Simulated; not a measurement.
# TaN/AlN/ZrN under bias

What current flows through TaN/AlN/ZrN, and is the curve linear and symmetric? The lower electrode is TaN rock salt(111), the upper one ZrN rock salt(111); the barrier is AlN zinc blende(111) (whole bilayers). In the first transport cell, after relaxation, the nearest pair of electrode and barrier is Ta–N at 2.06 Å, along the normal, at the lower face and N–Al at 1.87 Å, along the normal, at the upper one. All share a net of side 3.125 Å, which strains the lower electrode by +0.0 %, the upper one by -3.9 % and the barrier by +0.4 %, against typed lattice constants near PBE's. The first steps treat the bulk electrodes alone.

Calculated with an electronic-structure code; PBE DFT, plane waves, PAW files, in the first sound run; inputs show where later runs differ.

## 1. The starting structure

The structure is cubic, space group Fm-3m (No. 225). Conventional cell: a = 4.420 Å, b = 4.420 Å, c = 4.420 Å, α = 90.00°, β = 90.00°, γ = 90.00°. Ta has 6 N at 2.21 Å nearest. Nearest to N lie 6 Ta at 2.21 Å. Farther neighbours and most contacts between anions are not listed.

## 2. Layer spacing of the electrode, electrode TaN rock salt(111)

The electrode is held to the junction's net and relaxed along the normal; its spacing is used for the ideal lead layers.

Input file input.yaml:

```yaml
crystal:
  lattice:
    - [3.125, 0.0, 0.0]
    - [-1.5625, 2.7063293868, 0.0]
    - [0.0, 0.0, 7.6563709557]
  atoms:
    - { symbol: Ta, position: [0.0, 0.0, 0.0] }
    - { symbol: "N", position: [0.3333333333, 0.6666666667, 0.1666666667] }
    - { symbol: Ta, position: [0.6666666667, 0.3333333333, 0.3333333333] }
    - { symbol: "N", position: [0.0, 0.0, 0.5] }
    - { symbol: Ta, position: [0.3333333333, 0.6666666667, 0.6666666667] }
    - { symbol: "N", position: [0.6666666667, 0.3333333333, 0.8333333333] }
kpoints:
  mp_grid: { grid: [12, 12, 4] }
scf:
  occupations: { method: fermi_dirac, width: 0.1 }
  max_iter: 150
hamiltonian:
  xc: pbe
relax:
  f_tol: 0.01
  max_steps: 40
  cell: { fix: [a, b, angles] }
```

Launch:

```
dft run input.yaml --threads 8 --pin off --max-ram 20480MiB --backend cpu --events-out ev --progress --plain --runs-dir out
```

Numbers of over 12 decimals in the logs are rounded to 6 here.

The log of the run:

```text
Engine: dft, aarch64-unknown-linux-gnu
Pseudopotentials: kind: paw
Pseudopotential: Ta, paw, valence charge 13, recommended cutoff 420 eV (normal), Ta.paw
Pseudopotential: N, paw, valence charge 5, recommended cutoff 420 eV (normal), N.paw
Functional definition: PBE
  parameter kappa = 0.804
  parameter beta = 0.066725
  exchange = pbe_x(kappa = kappa, mu = beta*pi^2/3)
  correlation = pbe_c(beta = beta)
Crystal: 6 atoms, lattice volume = 64.752 Å³
Basis set: ecut = 420 eV, 1249 PW (Γ), exchange–correlation on 48×48×108 points (8 copies of the dense FFT grid, shifted against one another)
Bands: 33, of which v1, the nominal top of the filled ones, is band 27 counted from 1 (26 counted from 0)
Symmetry: 36 space group operations
Space group: R-3m (ITA 166), of the structure as read, at distance tolerance 4.0e-5 Å
k-points: 69 of 576
Non-local potential: Ta, projectors of the file, l = 0: 3, l = 1: 2, l = 2: 2, l = 3: 1
Non-local potential: N, projectors of the file, l = 0: 2, l = 1: 2, l = 2: 1
PAW form: soft (Blöchl's): semilocal exchange-correlation on the pseudo side does not see the compensation charge
PAW one-centre angular grid: Ta, 590 points (default); XC on 64 Gauss nodes
PAW one-centre angular grid: N, 110 points (default); XC on 64 Gauss nodes
Initial density: superposition of atomic densities (neutral atoms: chi_scale 0, normalization atom), corrected by the library's trained network
Initial wavefunctions: pseudopotential atomic-orbital guess
Functional: x = pbe(κ = 0.804, μ = 0.219515), c = pbe(β = 0.066725)
SCF iter   1: F=—  HF=-30953.796627 eV  |F-HF|=—  |Δ(HF+E_count)|=         —  Δρ=1.76e-3  dr2=9.64e-4  ethr=1.77e-3  ⟨swp⟩=5.5  Hψ=20017  notcnv=0  defer=12
automatic band count: the SCF goes on with 39 bands, as 33 were too few: the levels above may hold too much charge
preconditioner: auto → Kerker (q_TF=auto, 2.647 Å⁻¹)  [metal: Δε(μ)=0.038 eV  Ē_g=10.864 eV  σ=0.100 eV  W_gap=0.09  n_scr=24 (ndim 8)  ℏωp=25.3 eV  f_vac=0.000  D(μ)=2.42/eV (n_scr^D=24)]
SCF iter   2: F=—  HF=-30953.796590 eV  |F-HF|=—  |Δ(HF+E_count)|=   3.73e-5  Δρ=9.58e-4  dr2=2.17e-4  ethr=1.79e-6  ⟨swp⟩=2.1  Hψ=5111  notcnv=0  defer=11
SCF iter   3: F=—  HF=-30953.796950 eV  |F-HF|=—  |Δ(HF+E_count)|=   3.60e-4  Δρ=1.79e-4  dr2=1.54e-5  ethr=4.01e-7  ⟨swp⟩=2.0  Hψ=3438  notcnv=0  defer=11
SCF iter   4: F=—  HF=-30953.796990 eV  |F-HF|=—  |Δ(HF+E_count)|=   4.05e-5  Δρ=5.21e-5  dr2=1.12e-6  ethr=2.85e-8  ⟨swp⟩=2.3  Hψ=3463  notcnv=0  defer=11
iter 5 did not close the SCF: its close was put off for the readings that it lacked (scf_convergence_deferred on its scf_iter line)
SCF iter   5: F=-30953.796990 eV  HF=-30953.796990 eV  |F-HF|=8.73e-9  |Δ(HF+E_count)|=   2.25e-7  Δρ=6.37e-6  dr2=1.29e-8  ethr=2.07e-9  ⟨swp⟩=3.0  Hψ=4742  notcnv=0  defer=11
SCF iter   6: F=-30953.796990 eV  HF=-30953.796990 eV  |F-HF|=1.56e-10  |Δ(HF+E_count)|=   1.07e-8  Δρ=1.04e-6  dr2=2.74e-10  ethr=2.39e-11  ⟨swp⟩=2.0  Hψ=7700  notcnv=0
SCF 1 converged in 6 iterations: F = -30953.796990 eV  dr2 = 2.74e-10
  greatest PAW one-centre occupation: 0.999 electrons in one spin orbital (limit 2), on the Ta atom at site 4 (counted from 0), in its partial waves of l = 0
relax step   1: F+E_penalty+E_count = -30953.79699038 eV  Δ(F+E_penalty+E_count) = +0.000e0 eV  max|allowed force component| = 1.579e-26 eV/Å  Δτ_max = 0.0000 Å  P = -0.510 GPa  Ω = 64.752 Å³  fix = [a, b, alpha, beta, gamma]  reactions: a -0.257, b -0.257 GPa  (6 SCF iters, dr2 threshold 1.00e-7 eV, accepted)
Crystal: 6 atoms, lattice volume = 64.537 Å³
Bands: 39, of which v1, the nominal top of the filled ones, is band 27 counted from 1 (26 counted from 0)
Initial density: handed on by an earlier stage of this run
Initial wavefunctions: those handed on with the density
iter 1 solved again at ethr=5.65e-7 eV; its pass at ethr=3.10e-3 eV (dr2=3.05e-4 eV) is discarded
SCF iter   1: F=—  HF=-30953.798107 eV  |F-HF|=—  |Δ(HF+E_count)|=         —  Δρ=7.00e-4  dr2=3.19e-4  ethr=5.65e-7  ⟨swp⟩=2.5  Hψ=11198  notcnv=0
preconditioner: auto → Kerker (q_TF=auto, 2.648 Å⁻¹)  [metal: Δε(μ)=0.031 eV  Ē_g=10.907 eV  σ=0.100 eV  W_gap=0.08  n_scr=24 (ndim 8)  ℏωp=25.3 eV  f_vac=0.000  D(μ)=2.40/eV (n_scr^D=24)]
SCF iter   2: F=—  HF=-30953.798096 eV  |F-HF|=—  |Δ(HF+E_count)|=   1.11e-5  Δρ=3.39e-4  dr2=8.31e-5  ethr=5.65e-7  ⟨swp⟩=1.6  Hψ=2751  notcnv=0
SCF iter   3: F=—  HF=-30953.798069 eV  |F-HF|=—  |Δ(HF+E_count)|=   2.66e-5  Δρ=6.68e-5  dr2=3.69e-6  ethr=1.54e-7  ⟨swp⟩=2.4  Hψ=3408  notcnv=0
iter 4 did not close the SCF: its close was put off for the readings that it lacked (scf_convergence_deferred on its scf_iter line)
SCF iter   4: F=-30953.798068 eV  HF=-30953.798068 eV  |F-HF|=3.54e-8  |Δ(HF+E_count)|=   1.06e-6  Δρ=1.59e-5  dr2=9.82e-8  ethr=6.83e-9  ⟨swp⟩=2.5  Hψ=3877  notcnv=0
iter 5 did not close the SCF: its close was put off for the readings that it lacked (scf_convergence_deferred on its scf_iter line)
SCF iter   5: F=-30953.798068 eV  HF=-30953.798068 eV  |F-HF|=9.46e-11  |Δ(HF+E_count)|=   4.13e-9  Δρ=1.94e-6  dr2=1.57e-9  ethr=1.82e-10  ⟨swp⟩=2.2  Hψ=3641  notcnv=0
SCF iter   6: F=-30953.798068 eV  HF=-30953.798068 eV  |F-HF|=1.46e-11  |Δ(HF+E_count)|=  2.98e-10  Δρ=2.02e-7  dr2=2.11e-11  ethr=2.91e-12  ⟨swp⟩=1.0  Hψ=6767  notcnv=0
SCF 2 converged in 6 iterations: F = -30953.798068 eV  dr2 = 2.11e-11
relax step   2: F+E_penalty+E_count = -30953.79806828 eV  Δ(F+E_penalty+E_count) = -1.078e-3 eV  max|allowed force component| = 1.672e-27 eV/Å  Δτ_max = 0.0000 Å  P = +0.596 GPa  Ω = 64.537 Å³  energy of the carried Pulay correction = +6.702e-4 eV  fix = [a, b, alpha, beta, gamma]  reactions: a +0.687, b +0.687 GPa  (6 SCF iters, dr2 threshold 6.00e-7 eV, accepted)
Crystal: 6 atoms, lattice volume = 64.600 Å³
iter 1 solved again at ethr=4.87e-8 eV; its pass at ethr=3.10e-3 eV (dr2=2.63e-5 eV) is discarded
SCF iter   1: F=—  HF=-30953.797909 eV  |F-HF|=—  |Δ(HF+E_count)|=         —  Δρ=2.04e-4  dr2=2.73e-5  ethr=4.87e-8  ⟨swp⟩=2.5  Hψ=10853  notcnv=0
preconditioner: auto → Kerker (q_TF=auto, 2.648 Å⁻¹)  [metal: Δε(μ)=0.028 eV  Ē_g=10.895 eV  σ=0.100 eV  W_gap=0.07  n_scr=24 (ndim 8)  ℏωp=25.3 eV  f_vac=0.000  D(μ)=2.40/eV (n_scr^D=24)]
SCF iter   2: F=—  HF=-30953.797956 eV  |F-HF|=—  |Δ(HF+E_count)|=   4.72e-5  Δρ=9.88e-5  dr2=7.07e-6  ethr=4.87e-8  ⟨swp⟩=1.6  Hψ=2764  notcnv=0
iter 3 did not close the SCF: its close was put off for the readings that it lacked (scf_convergence_deferred on its scf_iter line)
SCF iter   3: F=-30953.797954 eV  HF=-30953.797954 eV  |F-HF|=1.68e-7  |Δ(HF+E_count)|=   2.26e-6  Δρ=1.96e-5  dr2=3.18e-7  ethr=1.31e-8  ⟨swp⟩=2.4  Hψ=3395  notcnv=0
iter 4 did not close the SCF: its close was put off for the readings that it lacked (scf_convergence_deferred on its scf_iter line)
SCF iter   4: F=-30953.797954 eV  HF=-30953.797954 eV  |F-HF|=3.04e-9  |Δ(HF+E_count)|=   9.26e-8  Δρ=4.65e-6  dr2=8.41e-9  ethr=5.89e-10  ⟨swp⟩=2.4  Hψ=3874  notcnv=0
iter 5 did not close the SCF: its close was put off for the readings that it lacked (scf_convergence_deferred on its scf_iter line)
SCF iter   5: F=-30953.797954 eV  HF=-30953.797954 eV  |F-HF|=1.46e-11  |Δ(HF+E_count)|=  4.04e-10  Δρ=5.62e-7  dr2=1.33e-10  ethr=1.56e-11  ⟨swp⟩=2.2  Hψ=3601  notcnv=0
SCF iter   6: F=-30953.797954 eV  HF=-30953.797954 eV  |F-HF|=0.00e0  |Δ(HF+E_count)|=  1.46e-11  Δρ=5.74e-8  dr2=1.55e-12  ethr=1.00e-12  ⟨swp⟩=1.0  Hψ=5660  notcnv=0
SCF 3 converged in 6 iterations: F = -30953.797954 eV  dr2 = 1.55e-12
relax step   3: F+E_penalty+E_count = -30953.79795373 eV  Δ(F+E_penalty+E_count) = +1.146e-4 eV  max|allowed force component| = 1.135e-26 eV/Å  Δτ_max = 0.0000 Å  P = +0.273 GPa  Ω = 64.600 Å³  energy of the carried Pulay correction = +4.756e-4 eV  fix = [a, b, alpha, beta, gamma]  reactions: a +0.412, b +0.412 GPa  (6 SCF iters, dr2 threshold 4.32e-7 eV, accepted)
Initial wavefunctions: pseudopotential atomic-orbital guess (no wavefunctions were taken with the density)
iter 1 solved again at ethr=4.61e-8 eV; its pass at ethr=3.10e-3 eV (dr2=2.49e-5 eV) is discarded
SCF iter   1: F=—  HF=-30953.797525 eV  |F-HF|=—  |Δ(HF+E_count)|=         —  Δρ=1.38e-5  dr2=1.59e-8  ethr=4.61e-8  ⟨swp⟩=3.2  Hψ=17505  notcnv=0
preconditioner: auto → Kerker (q_TF=auto, 2.648 Å⁻¹)  [metal: Δε(μ)=0.027 eV  Ē_g=10.896 eV  σ=0.100 eV  W_gap=0.07  n_scr=24 (ndim 8)  ℏωp=25.3 eV  f_vac=0.000  D(μ)=2.40/eV (n_scr^D=24)]
SCF iter   2: F=—  HF=-30953.797576 eV  |F-HF|=—  |Δ(HF+E_count)|=   5.16e-5  Δρ=7.55e-6  dr2=4.06e-9  ethr=2.94e-11  ⟨swp⟩=2.3  Hψ=4685  notcnv=0
SCF iter   3: F=—  HF=-30953.797576 eV  |F-HF|=—  |Δ(HF+E_count)|=   1.36e-8  Δρ=6.51e-7  dr2=1.05e-10  ethr=7.51e-12  ⟨swp⟩=2.0  Hψ=3730  notcnv=0
iter 4 did not close the SCF: its close was put off for the readings that it lacked (scf_convergence_deferred on its scf_iter line)
SCF iter   4: F=-30953.797576 eV  HF=-30953.797576 eV  |F-HF|=2.55e-11  |Δ(HF+E_count)|=  2.91e-11  Δρ=1.47e-7  dr2=2.91e-12  ethr=1.00e-12  ⟨swp⟩=1.0  Hψ=2691  notcnv=0
iter 5 did not close the SCF: its close was put off for the readings that it lacked (scf_convergence_deferred on its scf_iter line)
SCF iter   5: F=-30953.797576 eV  HF=-30953.797576 eV  |F-HF|=2.55e-11  |Δ(HF+E_count)|=  3.64e-11  Δρ=2.34e-8  dr2=2.28e-13  ethr=1.00e-12  ⟨swp⟩=1.0  Hψ=2691  notcnv=0
iter 6 did not close the SCF: its close was put off for the readings that it lacked (scf_convergence_deferred on its scf_iter line)
SCF iter   6: F=-30953.797576 eV  HF=-30953.797576 eV  |F-HF|=7.28e-12  |Δ(HF+E_count)|=  7.28e-12  Δρ=5.84e-9  dr2=1.96e-14  ethr=1.00e-12  ⟨swp⟩=1.0  Hψ=2691  notcnv=0
iter 7 did not close the SCF: its close was put off for the readings that it lacked (scf_convergence_deferred on its scf_iter line)
SCF iter   7: F=-30953.797576 eV  HF=-30953.797576 eV  |F-HF|=7.28e-12  |Δ(HF+E_count)|=  7.28e-12  Δρ=2.50e-9  dr2=2.27e-15  ethr=1.00e-12  ⟨swp⟩=1.0  Hψ=2691  notcnv=0
SCF iter   8: F=-30953.797576 eV  HF=-30953.797576 eV  |F-HF|=3.64e-12  |Δ(HF+E_count)|=  3.64e-12  Δρ=3.52e-10  dr2=7.04e-17  ethr=1.00e-12  ⟨swp⟩=1.0  Hψ=5660  notcnv=0
SCF 4 converged in 8 iterations: F = -30953.797576 eV  dr2 = 7.04e-17
relax step   4: F+E_penalty+E_count = -30953.79757632 eV  Δ(F+E_penalty+E_count) = +3.774e-4 eV  max|allowed force component| = 3.125e-28 eV/Å  Δτ_max = 0.0000 Å  P = +0.262 GPa  Ω = 64.600 Å³  fix = [a, b, alpha, beta, gamma]  reactions: a +0.406, b +0.406 GPa  stress off target by 2.43e-2 GPa on what of the cell is left free  SCF on the basis re-selected at this cell (its energy is not comparable with the rows above)  (8 SCF iters)
basis re-selected at this cell: Δ(F+E_penalty+E_count) = +3.774e-4 eV, ΔP = -0.011 GPa vs the last step (what re-selecting the basis moved, of the pressure what is left beyond the Pulay correction that the steps carried, after the strain that the cell walked since its last selection, with what the two solves' SCF thresholds leave and, on support functions, any second-order correction that the steps lacked; it is no m [...]
SCF converged after 8 iterations
Free energy (F): -30953.797576 eV
Harris-Foulkes:  -30953.797576 eV  (|F-HF|=3.64e-12)
Internal energy: -30953.717320 eV  (E = F + TS)
E sigma→0 (E₀):  -30953.757448 eV
Entropy (-TS):   -0.080257 eV (-13.376 meV/atom)
Fermi energy:    21.404148 eV
--- Per-component energies (eV) ---
  E_band       = -146.753418
  E_kinetic    = 1501.407393
  E_local      = -1775.215387  (includes V_loc(G=0)·N_el)
  E_nonlocal   = 179.489284
  E_hartree    = 596.340433
  E_xc         = -839.914233
  E_vxc        = -847.326766  (∫ρ·V_xc dr)
  E_paw        = -25572.698512  (= ΣΔE_a)
  E_vpaw       = -397.789273  (= ΣTr[D̂ρ^β])
  E_aug_tail   = 0.000466  (compensation charges beyond the density's cutoff)
  E_ewald      = -5043.126764
  E_smearing   = -0.080257  (= −TS)
  E_closure    = 0.000000  (closes the sum)
  Σ components = -30953.797576   (vs F -30953.797576, Δ=0.00e0)
--- Forces (eV/Å), atoms counted from 1 ---
  atom   1  Ta     0.00000000     0.00000000     0.00000000
  atom   2  N      0.00000000     0.00000000     0.00000000
  atom   3  Ta    -0.00000000    -0.00000000    -0.00000000
  atom   4  N      0.00000000     0.00000000     0.00000000
  atom   5  Ta     0.00000000     0.00000000     0.00000000
  atom   6  N     -0.00000000    -0.00000000     0.00000000
  max |Σ_I F_I| component: 1.15e-28 eV/Å
--- Stress (GPa, compression-positive) ---
        0.405565      -0.000000       0.000000
       -0.000000       0.405565      -0.000000
       -0.000000      -0.000000      -0.024332
  P = ⅓ Tr σ = 0.2623 GPa (2.623 kbar)
--- Relaxed structure (3 steps of the walk, 3 accepted, 1 SCFs on fresh bases) ---
  F+E_penalty+E_count = -30953.79757632 eV   max|allowed force component| = 3.125e-28 eV/Å   (the final SCF, on the basis selected at the relaxed cell)
  cell:  # Å, volume = 64.5995 Å³
    - [3.125000, 0, 0]
    - [-1.562500, 2.706329, 0]
    - [0, 0, 7.638333]
  atoms:
    - { symbol: Ta, position: [0, 0, 0] }
    - { symbol: N, position: [0.333333, 0.666667, 0.166667] }
    - { symbol: Ta, position: [0.666667, 0.333333, 0.333333] }
    - { symbol: N, position: [0, 0, 0.5] }
    - { symbol: Ta, position: [0.333333, 0.666667, 0.666667] }
    - { symbol: N, position: [0.666667, 0.333333, 0.833333] }
```

Elapsed: 4 s, on 8 threads of Arm Neoverse V2, shared host; peak memory 0.52 GiB.

Relaxation path:

```tsv
step	energy less that of the first step (eV)	largest force component (eV/Å)	pressure (GPa)	volume (Å³)
1	0.0000	0.0000	-0.51	64.75
2	-0.0011	0.0000	0.60	64.54
3	-0.0010	0.0000	0.27	64.60
4*	-0.0006	0.0000	0.26	64.60
```

Relaxation steps marked * repeat the geometry before them on a plane-wave basis chosen anew for their cell, so energy and pressure can jump there.

The run keeps the 36 symmetry operations that it works with, so distortions that break them were not tested.

```tsv
cell as run	before	after	change
a (Å)	3.125	3.125	-0.0 %
b (Å)	3.125	3.125	-0.0 %
c (Å)	7.656	7.638	-0.2 %
volume (Å³/atom)	10.79	10.77	-0.2 %
```

The relaxed structure:

```cif
data_structure
_symmetry_space_group_name_H-M 'P 1'
_symmetry_Int_Tables_number 1
_cell_length_a 3.1250
_cell_length_b 3.1250
_cell_length_c 7.6383
_cell_angle_alpha 90.000
_cell_angle_beta 90.000
_cell_angle_gamma 120.000
_cell_volume 64.60
loop_
_atom_site_label
_atom_site_type_symbol
_atom_site_fract_x
_atom_site_fract_y
_atom_site_fract_z
_atom_site_occupancy
Ta1 Ta 0.00000 0.00000 0.00000 1
N2 N 0.33333 0.66667 0.16667 1
Ta3 Ta 0.66667 0.33333 0.33333 1
N4 N 0.00000 0.00000 0.50000 1
Ta5 Ta 0.33333 0.66667 0.66667 1
N6 N 0.66667 0.33333 0.83333 1
```

Numbers from this step:

* free energy: -30953.7976 eV
* Fermi energy: 21.40 eV
* pressure: 0.2623 GPa

The cell shrank by 0.2 % in volume.

(Part 1 of 4 ends here.)

[Logs are printed without paths, hosts, clocks, repeated set-up lines and the standing remarks that a program may print on its own settings, such as how far it seeks lower states.]

[Hosts, paths, dates, database ids (printed as entryN), source tags and the programs' standing remarks are cut or masked in the printed files.]
